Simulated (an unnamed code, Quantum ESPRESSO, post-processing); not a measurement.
Records of electronic-structure calculations.

```
! title: Ballistic transmission: 3 layers of Mo in Rh(100), on the host's sites
! method: plane-wave DFT, PBE, GBRV ultrasoft pseudopotentials (and 3 further levels or steps)
! program: Quantum ESPRESSO 7.5, the unnamed code and post-processing
! settings of one run: cutoff 40 Ry, smearing, Marzari-Vanderbilt smearing, smearing width 0.01 Ry, SCF threshold 1.00e-7 Ry, gbrv-pbe-1.5 potentials, 9×9×1 k-mesh, mpi ranks 4, pools 4, omp threads 1, 3 layers
! notes: The mean rests on 21 distinct points, the heaviest weighing 0.08, and the mesh was not tested, so even the second digit is unsure. The geometry is as built, not relaxed, and the leads are short.
! conductance from T at the Fermi level, a cell (G₀ = 2e²/h): 0.786 G₀
! conductance per area: 830 S/μm²
! lead channels per spin: 2.04
! the same conductance by the unnamed code: 0.785 G₀
CELL_PARAMETERS angstrom
2.70822 0.00000 0.00000
0.00000 2.70822 0.00000
0.00000 0.00000 39.00835
ATOMIC_POSITIONS crystal
Rh 0.00000 0.00000 0.00000
Rh 0.50000 0.50000 0.04909
Rh 0.00000 0.00000 0.09818
Rh 0.50000 0.50000 0.14728
Rh 0.00000 0.00000 0.19637
Rh 0.50000 0.50000 0.24546
Rh 0.00000 0.00000 0.29455
Rh 0.50000 0.50000 0.34364
Mo 0.00000 0.00000 0.39576
Mo 0.50000 0.50000 0.45091
Mo 0.00000 0.00000 0.50605
Rh 0.50000 0.50000 0.55817
Rh 0.00000 0.00000 0.60726
Rh 0.50000 0.50000 0.65636
Rh 0.00000 0.00000 0.70545
Rh 0.50000 0.50000 0.75454
Rh 0.00000 0.00000 0.80363
Rh 0.50000 0.50000 0.85272
Rh 0.00000 0.00000 0.90182
Rh 0.50000 0.50000 0.95091
```

Measured cost of this study's runs, whether or not they are used above (PBE, Mo3Rh17, 20 atoms), on shared hosts:

| program | run | k-mesh | cutoff | hardware | runs | wall time |
| --- | --- | --- | --- | --- | --- | --- |
| unnamed code | SCF and transmission | 9×9×1 | 420 eV | 4 threads of Intel Xeon at 2.70GHz | 1 | 30 s |

Each time is that of one step. Some steps read the files of earlier runs, which need not all be listed here.

[Logs are printed without paths, hosts, clocks, repeated set-up lines and the standing remarks that a program may print on its own settings, such as how far it seeks lower states.]

[Hosts, paths, dates, database ids (printed as entryN), source tags and the programs' standing remarks are cut or masked in the printed files.]

[Maps of the electrostatic potential energy from the unnamed code leave out the sawtooth potential of an applied field or a dipole correction, so their vacuum need not be flat; planar profiles and work functions include it.]
